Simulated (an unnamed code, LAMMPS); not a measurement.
# A ladder of settings on glassy 74SiO2-21Na2O-5TiO2 (mol %) (117 atoms), part 4 of 4

One fixed geometry of glassy 74SiO2-21Na2O-5TiO2 (mol %) (117 atoms) is solved on a ladder of settings. A setting counts as converged where the r.m.s. difference of forces stays under 1 % of the r.m.s. force.

unnamed code; Kohn-Sham DFT, PBE, PAW (set soft_2), plane waves.

The cell: 29 Si, 16 Na, 2 Ti and 70 O. The quench rate of 8 K/ps far exceeds what a furnace or splat quench reaches. The network of bonds at the start is that of the classical potential that made the cell. Only the Γ point is sampled in the main run, in a cell whose shortest periodic width is 12 Å.

So far. Step 11 (K-mesh 2×2×2): Forces differ from the reference by 1.9 meV/Å r.m.s., 0.23 % of their size, well within a tolerance of 1 %; the energy by -0.21 meV/atom and the gap by -0.0094 eV. It took 60 s and 11 cycles; the reference's time can't be set against it, since the two runs asked for unlike analyses. Step 12 (A changed input): The fault in the input: a value that the key doesn't take (magnetization.spin_polarized = "many"). The fix is to take out magnetization.spin_polarized.

## (14) The reference in detail (continued)

Electrostatic potential energy in the ac plane at fractional y = 0.363, with atoms of Si and Na and Ti and O within 0.2 Å of it. With pseudopotentials it is smooth inside the atoms' cores, unlike the true potential.

Ten even steps from '0' (-35 eV) to '9' (10 eV), each cell a mean:
```
899999999853357899999987778841257
589999999866678999999999999986311
479999999999999999999999999986100
689999999999999999999999999997534
899999999999999999999999999999888
999999999999999975699999999999999
999999999999999930179999999999999
999999999999999963499999999999999
999999999998777899999999999999999
999999999987201689999999987899999
999999999986100589999999831389999
997689999988645789999999842489999
950039999998888899999999988899999
961049999999999999999999989999999
876789999999999999999998888999999
877899999999999999999987778999889
988899999999998767889987678999658
999988999999985101589998888999889
999999999999872000355799889999999
999999999999874101400278888999999
999999999999745667721365457899999
999999999998756899987741003789999
999999999987778999998730002653589
999999999874357899999852125600069
```
Columns run along a (11.8 Å; values clipped at the 3rd and 97th percentile), rows up along c (11.8 Å). Atoms in or near the plane, at fractional coordinates: Si at (0.49, 0.22), Na at (0.41, 0.57), Ti at (0.74, 0.06), O at (0.89, 0.01), O at (0.09, 0.46).

Valence density in the ac plane at fractional y = 0.363, with atoms of Si and Na and Ti and O within 0.2 Å of it. It is the smooth field of the valence electrons, not physical close to the nuclei.

Ten steps, logarithmic in the rise over the least value, from '0' (0 e/Å³) to '9' (15 e/Å³), each cell a mean:
```
110000001344321100000122211356642
111100001344321110001233211123322
221000001222211100000122100011222
321000000000000000000000000001233
210000000000000112210000000001233
100000000000001245531000000000111
000000000000001367742000000000000
000000000000001356631000000000000
000000000000232123210000011100000
000000000002798410000000234320000
001110000003899410000001356531000
134531000001354100000001356531000
257763100000000000000000133310000
257753100000000000000000011000001
234431000000000000000000100001111
222211000000001111000001221012343
211222210000012221100001321013554
111234310000012222221100100012343
001233210000122112345421000001111
000111100001233223577641100000000
000000000012455322467643431000000
000000000012454311233347874222210
000000000112232100001158885356531
000000001233221000000135653478752
```
Columns run along a (11.8 Å), rows up along c (11.8 Å). Atoms in or near the plane, at fractional coordinates: Si at (0.49, 0.22), Na at (0.41, 0.57), Ti at (0.74, 0.06), O at (0.89, 0.01), O at (0.09, 0.46).

Mean Löwdin charges: Na +0.81, O -0.84, Si +1.73, Ti +1.44 e (they miss 1.0 % of the electrons, so they add up to more than the cell's charge). The largest share in the top eV of filled states is O p (97 % of the projected weight), and in the lowest eV of empty states Ti d (79 % of the projected weight).

## (15) Local order

Bonds and neighbours are counted at the geometry of the runs.

Density 2.44 g/cm³, 13.95 Å³ an atom.

g(r), total and by pair (bins of 0.2 Å):

```
r (Å)  total   O-O  O-Si  O-Na   O-Ti  Si-Si  Si-Na
 1.50   1.47  0.00  4.93  0.00   0.00   0.00   0.00
 1.70   2.77  0.00  9.35  0.00   0.00   0.00   0.00
 1.90   0.21  0.00  0.00  0.00  10.50   0.00   0.00
 2.10   0.11  0.00  0.00  0.37   2.26   0.00   0.00
 2.30   0.53  0.00  0.00  3.25   0.00   0.00   0.00
 2.50   1.17  2.47  0.00  1.47   0.00   0.00   0.21
 2.70   1.87  4.49  0.00  1.43   0.00   0.00   0.00
 2.90   0.36  0.29  0.04  0.83   0.00   0.89   0.51
 3.10   0.88  0.60  0.20  0.77   0.51   5.19   1.62
 3.30   0.78  0.66  0.35  0.41   0.00   1.19   3.09
 3.50   0.89  0.73  0.81  0.85   0.40   0.00   2.08
 3.70   1.02  0.62  1.73  0.81   1.38   0.12   1.22
 3.90   1.08  0.73  1.83  0.69   1.19   0.30   1.49
 4.10   1.27  0.76  2.36  1.21   1.69   0.55   0.34
 4.30   1.07  0.74  1.30  1.23   1.78   1.26   0.98
 4.50   0.98  1.04  0.70  1.21   2.75   1.14   0.76
 4.70   1.02  1.32  0.67  1.36   1.05   0.70   0.83
 4.90   1.16  1.35  0.82  1.33   0.78   1.69   0.82
 5.10   1.04  1.57  0.61  0.89   0.18   1.31   0.64
 5.30   1.07  1.31  0.89  0.99   0.33   1.27   0.90
 5.50   0.83  0.75  0.79  0.75   1.08   1.13   1.29
 5.70   0.90  0.75  0.98  0.79   0.86   1.13   1.17
```

The surroundings of O62, which bears the longest force, nearest first, numbered as they follow in the input and with coordinates relative to it.

```
atom      x      y      z  distance (Å)  Löwdin charge (e)     Fx     Fy  Fz (eV/Å)
 O62   0.00   0.00   0.00          0.00              -1.02   0.39  -2.32       1.59
Si10   0.01   1.42  -0.64          1.56               1.58  -1.15   1.22      -0.49
Na30  -1.54  -1.51  -0.27          2.18               0.80  -0.38   0.39      -0.26
Na45   0.12   0.48   2.27          2.32               0.82  -0.11   0.13      -0.14
Na32   0.88  -2.15   0.14          2.33               0.80   0.39   0.28      -0.10
 O95  -1.46   1.79  -1.21          2.61              -1.04  -1.60   0.44      -0.67
O104   0.32   2.56   0.57          2.64              -0.84   0.76  -0.08       1.62
 O83   1.02   1.64  -1.84          2.67              -1.02   1.74   0.46      -1.99
 O94   3.15  -0.40   0.30          3.19              -0.80  -0.74   0.19      -0.31
 O64   1.79  -1.68   2.30          3.36              -0.76  -1.76  -1.08      -0.36
 O98  -0.74  -2.56   2.07          3.37              -0.78   1.68   0.30      -0.80
 O99  -2.74  -0.82   1.84          3.40              -0.82   0.69   0.43      -0.08
 O67   0.88  -1.82  -2.77          3.43              -0.82   0.03   2.09      -0.49
Na34  -0.90   0.77  -3.29          3.49               0.78  -0.45   0.12       0.18
 O63  -1.80  -1.56  -2.64          3.55              -0.82   0.17   0.92       0.16
```

## (16) Results

```
free energy per atom                             : -744.1029 eV/atom
pressure                                         : 5.092 GPa
r.m.s. force component                           : 0.8363 eV/Å
gap (highest filled to lowest empty level) : 1.297 eV
wall time of the 9 DFT runs                      : 3.3 min
```

In words: Tightening the reference moves its forces by 0.049 % with a cutoff of 500 eV, 0.23 % with the k-mesh 2×2×2 and 0.0011 % with the preset high at the same cutoff, within the tolerance. Of the other numerical variants, support functions low (0.083 %) stays within 1 % of the reference. Dispersion D4 (40 %) is in doubt, since the dispersion model switches parameters near this geometry. Among the changes of functional, dispersion, potentials or spin set against this reference that can be judged, functional r2SCAN (500 eV) moves the forces most, by 129 meV/Å r.m.s. (15 %). Left aside here: dispersion D4 (336 meV/Å) and spin polarised (0.013 meV/Å). At 117 atoms the run with support functions low takes roughly 6.8 times the time of plane waves (whose run also made extra analyses, so the like-for-like ratio is larger), in 14 SCF cycles against 11. Differences between support functions and plane waves include what basis error the plane-wave run still has.

Between filled and empty levels lie 1.30 eV (at Γ alone); a semilocal functional tends to put such gaps too low. In a disordered cell it changes from sample to sample, and tail or defect levels can set it.

**Limits.** The geometry was minimised with a classical potential after classical dynamics and isn't relaxed at this level: its force components are 0.84 eV/Å r.m.s. The stress is far from hydrostatic: its diagonal is 7.2, 3.2, 4.9 GPa, compression counted positive. The pressure of 5.1 GPa belongs to a cell and atoms that aren't relaxed at this level.

Wall times in the study that this comes from, which may hold more runs than are used here (Na16Ti2Si29O70, 117 atoms), on shared hosts:

| program | run | level | k-mesh | cutoff | hardware | runs | wall time |
| --- | --- | --- | --- | --- | --- | --- | --- |
| unnamed code | SCF and DOS | PBE | 1×1×1 | 420 eV | 8 threads of AMD EPYC 9R45 (Zen 5) | 2 | 6.5 to 7.1 s each |
| unnamed code | SCF and DOS | PBE | 1×1×1 | 500 eV | 8 threads of AMD EPYC 9R45 (Zen 5) | 1 | 7.7 s |
| unnamed code | SCF and DOS | r2SCAN | 1×1×1 | 500 eV | 8 threads of AMD EPYC 9R45 (Zen 5) | 1 | 14 s |
| unnamed code | SCF and DOS | PBE+D4 | 1×1×1 | 420 eV | 8 threads of AMD EPYC 9R45 (Zen 5) | 1 | 6.3 s |
| unnamed code | SCF and DOS | PBE, spin-polarised | 1×1×1 | 420 eV | 8 threads of AMD EPYC 9R45 (Zen 5) | 1 | 32 s |
| unnamed code | SCF and DOS | PBE, low-accuracy support functions | 1×1×1 | 420 eV | 8 threads of AMD EPYC 9R45 (Zen 5) | 1 | 45 s |
| unnamed code | SCF and DOS | PBE | 1×1×1 | 930 eV | 8 threads of AMD EPYC 9R45 (Zen 5) | 1 | 21 s |
| unnamed code | SCF and DOS | PBE | 2×2×2 | 420 eV | 8 threads of AMD EPYC 9R45 (Zen 5) | 1 | 60 s |

[Logs are printed without paths, hosts, clocks, repeated set-up lines and the standing remarks that a program may print on its own settings, such as how far it seeks lower states.]

[Hosts, paths, dates, database ids (printed as entryN), source tags and the programs' standing remarks are cut or masked in the printed files.]
